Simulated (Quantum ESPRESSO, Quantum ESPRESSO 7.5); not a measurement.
**AlN, zinc blende or diamond type, strained in the (001) plane, stepped through biaxial strain in the plane**

What law, if any, do the results for AlN, zinc blende or diamond type, strained in the (001) plane follow against biaxial strain in the plane?

Method: plane-wave DFT, PBE, GBRV ultrasoft pseudopotentials, in Quantum ESPRESSO 7.5.

The structure was built from a prototype and need not be the compound's stable phase.

## (1) Starting point

The structure is cubic, space group F-43m (No. 216). Conventional cell: a = 4.400 Å, b = 4.400 Å, c = 4.400 Å, α = 90.00°, β = 90.00°, γ = 90.00°. Nearest to Al lie 4 N at 1.91 Å. N has 4 Al at 1.91 Å nearest. Farther neighbours and most contacts between anions are not listed.

Set-up: The cubic cell is relaxed first; each member is held at its strain in the plane while the axis along [001] relaxes. pwcond (ikind = 0) gives the complex bands along [001] at three points across. Fixed occupations.

Members -2, -1, 0, 1 and 2 took the same steps and show in the table alone.

## (2) Relaxing cell and ions of the reference

The bulk crystal is relaxed in cell and atoms; the members are built on its lattice constants.

The input, ref.vc.in:

```
&control
  prefix = 'ref.vc'
  outdir = './out'
  pseudo_dir = './pseudo'
  nstep = 40
  forc_conv_thr = 0.001
  calculation = 'vc-relax'
/
&system
  ibrav = 0
  nat = 4
  ntyp = 2
  ecutwfc = 50
  ecutrho = 250
  occupations = 'fixed'
/
&electrons
  conv_thr = 1e-10
  mixing_beta = 0.6
  electron_maxstep = 120
/
&ions
/
&cell
  press_conv_thr = 0.2
/
ATOMIC_SPECIES
  Al  26.9815  al_pbe_v1.uspp.F.UPF
  N   14.0070  n_pbe_v1.2.uspp.F.UPF
CELL_PARAMETERS angstrom
  3.11126983722081 0.00000000000000 0.00000000000000
  0.00000000000000 3.11126983722081 0.00000000000000
  0.00000000000000 0.00000000000000 4.40000000000000
ATOMIC_POSITIONS crystal
  Al  0.000000000000 0.000000000000 0.000000000000
  N   0.500000000000 0.000000000000 0.250000000000
  Al  0.500000000000 0.500000000000 0.500000000000
  N   0.000000000000 0.500000000000 0.750000000000
K_POINTS automatic
  8 8 6 0 0 0
```

On the command line:

```
$ OMP_NUM_THREADS=1 mpirun -n 4 pw.x -nk 4 -in ref.vc.in > ref.vc.out
```

Log:

```text
Program PWSCF v.7.5 starts
[citation notice left out]

     Parallel version (MPI & OpenMP), running on       4 processor cores
     Number of MPI processes:                 4
     Threads/MPI process:                     1

     MPI processes distributed on     1 nodes
[...]
Current dimensions of program PWSCF are:
     Max number of different atomic species (ntypx) = 10
     Max number of k-points (npk) =  40000
     Max angular momentum in pseudopotentials (lmaxx) =  4
     Found identity + ( -0.5000 -0.5000 -0.5000) symmetry
     This is a supercell, fractional translations are disabled
     Message from routine setup:
     using ibrav=0 with symmetry is DISCOURAGED, use correct ibrav instead

     K-points division:     npool     =       4
     Subspace diagonalization in iterative solution of the eigenvalue problem:
     a serial algorithm will be used

     G-vector sticks info
     --------------------
     sticks:   dense  smooth     PW     G-vecs:    dense   smooth      PW
     Sum         681     553    177                19185    13773    2429

     Using Slab Decomposition

     bravais-lattice index     =            0
     lattice parameter (alat)  =       5.8794  a.u.
     unit-cell volume          =     287.4251 (a.u.)^3
     number of atoms/cell      =            4
     number of atomic types    =            2
     number of electrons       =        16.00
     number of Kohn-Sham states=            8
     kinetic-energy cutoff     =      50.0000  Ry
     charge density cutoff     =     250.0000  Ry
     scf convergence threshold =      1.0E-10
     mixing beta               =       0.6000
     number of iterations used =            8  plain     mixing
     energy convergence thresh.=      1.0E-04
     force convergence thresh. =      1.0E-03
     press convergence thresh. =      2.0E-01
     Exchange-correlation= SLA  PW   PBE  PBE
                           (   1   4   3   4   0   0   0)
     nstep                     =           40

     celldm(1)=   5.879448  celldm(2)=   0.000000  celldm(3)=   0.000000
     celldm(4)=   0.000000  celldm(5)=   0.000000  celldm(6)=   0.000000

     crystal axes: (cart. coord. in units of alat)
               a(1) = (   1.000000   0.000000   0.000000 )
               a(2) = (   0.000000   1.000000   0.000000 )
               a(3) = (   0.000000   0.000000   1.414214 )

     reciprocal axes: (cart. coord. in units 2 pi/alat)
               b(1) = (  1.000000  0.000000  0.000000 )
               b(2) = (  0.000000  1.000000  0.000000 )
               b(3) = (  0.000000  0.000000  0.707107 )

     PseudoPot. # 1 for Al read from file:
     ./pseudo/al_pbe_v1.uspp.F.UPF
     Pseudo is Ultrasoft + core correction, Zval =  3.0
     Generated by new atomic code, or converted to UPF format
     Using radial grid of  893 points,  3 beta functions with:
                l(1) =   0
                l(2) =   1
                l(3) =   2
     Q(r) pseudized with  8 coefficients,  rinner =    0.900   0.900   0.900
                                                       0.900   0.900

     PseudoPot. # 2 for N  read from file:
     ./pseudo/n_pbe_v1.2.uspp.F.UPF
     Pseudo is Ultrasoft + core correction, Zval =  5.0
     Generated by new atomic code, or converted to UPF format
     Using radial grid of  729 points,  4 beta functions with:
                l(1) =   0
                l(2) =   0
                l(3) =   1
                l(4) =   1
     Q(r) pseudized with  8 coefficients,  rinner =    0.900   0.900   0.900

     atomic species   valence    mass     pseudopotential
     Al                3.00    26.98150     Al( 1.00)
     N                 5.00    14.00700     N ( 1.00)

      8 Sym. Ops. (no inversion) found

   Cartesian axes

     site n.     atom                  positions (alat units)
         1        Al     tau(   1) = (   0.0000000   0.0000000   0.0000000  )
         2        N      tau(   2) = (   0.5000000   0.0000000   0.3535534  )
         3        Al     tau(   3) = (   0.5000000   0.5000000   0.7071068  )
         4        N      tau(   4) = (   0.0000000   0.5000000   1.0606602  )

     number of k points=    60
                       cart. coord. in units 2pi/alat
        k(    1) = (   0.0000000   0.0000000   0.0000000), wk =   0.0052083
        k(    2) = (   0.0000000   0.0000000   0.1178511), wk =   0.0104167
        k(    3) = (   0.0000000   0.0000000   0.2357023), wk =   0.0104167
        k(    4) = (   0.0000000   0.0000000  -0.3535534), wk =   0.0052083
        k(    5) = (   0.0000000   0.1250000   0.0000000), wk =   0.0208333
        k(    6) = (   0.0000000   0.1250000   0.1178511), wk =   0.0416667
        k(    7) = (   0.0000000   0.1250000   0.2357023), wk =   0.0416667
        k(    8) = (   0.0000000   0.1250000  -0.3535534), wk =   0.0208333
        k(    9) = (   0.0000000   0.2500000   0.0000000), wk =   0.0208333
        k(   10) = (   0.0000000   0.2500000   0.1178511), wk =   0.0416667
[...]
k(   60) = (  -0.5000000  -0.5000000  -0.3535534), wk =   0.0052083

     Dense  grid:    19185 G-vectors     FFT dimensions: (  30,  30,  45)

     Smooth grid:    13773 G-vectors     FFT dimensions: (  27,  27,  40)

     Estimated max dynamical RAM per process >      23.56 MB

     Estimated total dynamical RAM >      80.19 MB

     Initial potential from superposition of free atoms

     starting charge      15.9951, renormalised to      16.0000
     Starting wfcs are   16 randomized atomic wfcs

     total cpu time spent up to now is        1.8 secs

     per-process dynamical memory:    21.0 Mb

     Self-consistent Calculation

     iteration #  1     ecut=    50.00 Ry     beta= 0.60
     Davidson diagonalization with overlap
     ethr =  1.00E-02,  avg # of iterations =  2.0

     total cpu time spent up to now is        2.3 secs

     total energy              =     -53.63739739 Ry
     estimated scf accuracy    <       1.21758437 Ry

     iteration #  2     ecut=    50.00 Ry     beta= 0.60
[...]
total energy              =     -54.05324888 Ry
     estimated scf accuracy    <       0.37100620 Ry

     iteration #  3     ecut=    50.00 Ry     beta= 0.60
[...]
total energy              =     -54.08832650 Ry
     estimated scf accuracy    <       0.01501285 Ry

     iteration #  4     ecut=    50.00 Ry     beta= 0.60
[...]
total energy              =     -54.09446259 Ry
     estimated scf accuracy    <       0.01502130 Ry

[...]
Al               0.5000000000        0.5000000000        0.5000000000
N               -0.0000000000        0.5000000000        0.7499999571
End final coordinates

[...]
Final scf calculation at the relaxed structure.
     The G-vectors are recalculated for the final unit cell
     Results may differ from those at the preceding step.

     G-vector sticks info
     --------------------
     sticks:   dense  smooth     PW     G-vecs:    dense   smooth      PW
     Sum         681     553    177                19217    13773    2429

     Using Slab Decomposition

     bravais-lattice index     =            0
     lattice parameter (alat)  =       5.8794  a.u.
     unit-cell volume          =     288.5602 (a.u.)^3
     number of atoms/cell      =            4
     number of atomic types    =            2
     number of electrons       =        16.00
     number of Kohn-Sham states=            8
     kinetic-energy cutoff     =      50.0000  Ry
     charge density cutoff     =     250.0000  Ry
     scf convergence threshold =      1.0E-10
     mixing beta               =       0.6000
     number of iterations used =            8  plain     mixing
     press convergence thresh. =      2.0E-01
     Exchange-correlation= SLA  PW   PBE  PBE
                           (   1   4   3   4   0   0   0)

     celldm(1)=   5.879448  celldm(2)=   0.000000  celldm(3)=   0.000000
     celldm(4)=   0.000000  celldm(5)=   0.000000  celldm(6)=   0.000000

     crystal axes: (cart. coord. in units of alat)
               a(1) = (   1.001315   0.000000   0.000000 )
               a(2) = (   0.000000   1.001315   0.000000 )
               a(3) = (   0.000000   0.000000   1.416072 )

     reciprocal axes: (cart. coord. in units 2 pi/alat)
               b(1) = (  0.998687 -0.000000  0.000000 )
               b(2) = ( -0.000000  0.998687  0.000000 )
               b(3) = (  0.000000  0.000000  0.706179 )

     PseudoPot. # 1 for Al read from file:
     ./pseudo/al_pbe_v1.uspp.F.UPF
     Pseudo is Ultrasoft + core correction, Zval =  3.0
     Generated by new atomic code, or converted to UPF format
     Using radial grid of  893 points,  3 beta functions with:
                l(1) =   0
                l(2) =   1
                l(3) =   2
     Q(r) pseudized with  8 coefficients,  rinner =    0.900   0.900   0.900
                                                       0.900   0.900

     PseudoPot. # 2 for N  read from file:
     ./pseudo/n_pbe_v1.2.uspp.F.UPF
     Pseudo is Ultrasoft + core correction, Zval =  5.0
     Generated by new atomic code, or converted to UPF format
     Using radial grid of  729 points,  4 beta functions with:
                l(1) =   0
                l(2) =   0
                l(3) =   1
                l(4) =   1
     Q(r) pseudized with  8 coefficients,  rinner =    0.900   0.900   0.900

     atomic species   valence    mass     pseudopotential
     Al                3.00    26.98150     Al( 1.00)
     N                 5.00    14.00700     N ( 1.00)

      8 Sym. Ops. (no inversion) found

   Cartesian axes

     site n.     atom                  positions (alat units)
         1        Al     tau(   1) = (   0.0000000   0.0000000   0.0000000  )
         2        N      tau(   2) = (   0.5006575   0.0000000   0.3540180  )
         3        Al     tau(   3) = (   0.5006575   0.5006575   0.7080359  )
         4        N      tau(   4) = (   0.0000000   0.5006575   1.0620539  )

     number of k points=    60
                       cart. coord. in units 2pi/alat
        k(    1) = (   0.0000000   0.0000000   0.0000000), wk =   0.0052083
        k(    2) = (   0.0000000   0.0000000   0.1176965), wk =   0.0104167
        k(    3) = (   0.0000000   0.0000000   0.2353929), wk =   0.0104167
        k(    4) = (   0.0000000   0.0000000  -0.3530894), wk =   0.0052083
        k(    5) = (  -0.0000000   0.1248358   0.0000000), wk =   0.0208333
        k(    6) = (  -0.0000000   0.1248358   0.1176965), wk =   0.0416667
        k(    7) = (  -0.0000000   0.1248358   0.2353929), wk =   0.0416667
        k(    8) = (  -0.0000000   0.1248358  -0.3530894), wk =   0.0208333
        k(    9) = (  -0.0000000   0.2496717   0.0000000), wk =   0.0208333
        k(   10) = (  -0.0000000   0.2496717   0.1176965), wk =   0.0416667
[...]
k(   60) = (  -0.4993434  -0.4993434  -0.3530894), wk =   0.0052083

     Dense  grid:    19217 G-vectors     FFT dimensions: (  30,  30,  45)

     Smooth grid:    13773 G-vectors     FFT dimensions: (  27,  27,  40)

     Estimated max dynamical RAM per process >      23.89 MB

     Estimated total dynamical RAM >      81.50 MB

     Initial potential from superposition of free atoms

     starting charge      15.9951, renormalised to      16.0000
     Starting wfcs are   16 randomized atomic wfcs

     total cpu time spent up to now is       19.0 secs

     per-process dynamical memory:    22.5 Mb

     Self-consistent Calculation

     iteration #  1     ecut=    50.00 Ry     beta= 0.60
     Davidson diagonalization with overlap
     ethr =  1.00E-06,  avg # of iterations =  6.8

     total cpu time spent up to now is       20.1 secs

     total energy              =     -53.65667114 Ry
     estimated scf accuracy    <       1.19236658 Ry

[...]
iteration # 15     ecut=    50.00 Ry     beta= 0.60
[...]
End of self-consistent calculation

          k = 0.0000 0.0000 0.0000 (  1715 PWs)   bands (ev):

    -8.1884  -5.5720   1.8368   4.9056   4.9056   6.6963   6.6963   6.6963

          k = 0.0000 0.0000 0.1177 (  1735 PWs)   bands (ev):

    -8.0556  -5.8164   2.1124   5.0057   5.0057   6.1068   6.5497   6.5497

          k = 0.0000 0.0000 0.2354 (  1743 PWs)   bands (ev):

    -7.6722  -6.4072   2.8316   4.9700   5.2903   5.2903   6.1744   6.1744

          k = 0.0000 0.0000-0.3531 (  1698 PWs)   bands (ev):

    -7.0881  -7.0881   3.8230   3.8230   5.7103   5.7103   5.7103   5.7103

          k =-0.0000 0.1248 0.0000 (  1729 PWs)   bands (ev):

    -8.0395  -5.5601   2.0027   4.2280   5.0120   5.9104   6.5237   6.6915

          k =-0.0000 0.1248 0.1177 (  1740 PWs)   bands (ev):

    -7.9104  -5.7828   2.1667   4.4549   5.1077   5.2899   6.5575   6.6162

[...]
highest occupied level (ev):     6.6963

!    total energy              =     -54.09572149 Ry
     estimated scf accuracy    <          9.2E-11 Ry

     The total energy is the sum of the following terms:
     one-electron contribution =      -2.54064961 Ry
     hartree contribution      =      11.41333253 Ry
     xc contribution           =     -19.74253214 Ry
     ewald contribution        =     -43.22587227 Ry

     convergence has been achieved in  15 iterations

     Forces acting on atoms (cartesian axes, Ry/au):

     atom    1 type  1   force =     0.00000000    0.00000000    0.00000000
     atom    2 type  2   force =     0.00000000    0.00000000    0.00000019
     atom    3 type  1   force =     0.00000000    0.00000000    0.00000000
     atom    4 type  2   force =     0.00000000    0.00000000   -0.00000019

     Total force =     0.000000     Total SCF correction =     0.000000
     SCF correction compared to forces is large: reduce conv_thr to get better values

     Computing stress (Cartesian axis) and pressure

          total   stress  (Ry/bohr**3)                   (kbar)     P=        0.06
   0.00000041  -0.00000000   0.00000000            0.06       -0.00        0.00
  -0.00000000   0.00000041   0.00000000           -0.00        0.06        0.00
   0.00000000   0.00000000   0.00000036            0.00        0.00        0.05

[...]
=------------------------------------------------------------------------------=
   JOB DONE.
=------------------------------------------------------------------------------=
```

It took 30 s on 4 MPI ranks of Intel Xeon at 2.70GHz, shared host; peak memory 0.27 GiB; 2 min of CPU time.

Relaxation path:

| step | energy less that of the first step (eV) | largest force (eV/Å) | volume (Å³) |
| --- | --- | --- | --- |
| 1 | 0.0000 | 0.0000 | 42.59 |
| 2 | -0.0004 | 0.0000 | 42.76 |
| 3 | -0.0005 | 0.0000 | 42.76 |

| conventional cell, symmetrised | before | after | change |
| --- | --- | --- | --- |
| a (Å) | 4.400 | 4.406 | +0.1 % |
| b (Å) | 4.400 | 4.406 | +0.1 % |
| c (Å) | 4.400 | 4.406 | +0.1 % |
| volume (Å³/atom) | 10.65 | 10.69 | +0.4 % |

Final coordinates:

```cif
data_structure
_symmetry_space_group_name_H-M 'P 1'
_symmetry_Int_Tables_number 1
_cell_length_a 3.1154
_cell_length_b 3.1154
_cell_length_c 4.4058
_cell_angle_alpha 90.000
_cell_angle_beta 90.000
_cell_angle_gamma 90.000
_cell_volume 42.76
loop_
_atom_site_label
_atom_site_type_symbol
_atom_site_fract_x
_atom_site_fract_y
_atom_site_fract_z
_atom_site_occupancy
Al1 Al 0.00000 0.00000 0.00000 1
N2 N 0.50000 0.00000 0.25000 1
Al3 Al 0.50000 0.50000 0.50000 1
N4 N 0.00000 0.50000 0.75000 1
```

 The last row is no step: it is a fresh SCF in the final cell with a new plane-wave basis, -0 meV from the row before.

This step gave:

| Item | Value |
| --- | --- |
| free energy | -736.0098 eV |
| valence top, on the run's zero | 6.696 eV |

(Part 1 of 6 ends here.)

[Logs are printed without paths, hosts, clocks, repeated set-up lines and the standing remarks that a program may print on its own settings, such as how far it seeks lower states.]

[Hosts, paths, dates, database ids (printed as entryN), source tags and the programs' standing remarks are cut or masked in the printed files.]

[Maps of the electrostatic potential energy from the unnamed code leave out the sawtooth potential of an applied field or a dipole correction, so their vacuum need not be flat; planar profiles and work functions include it.]
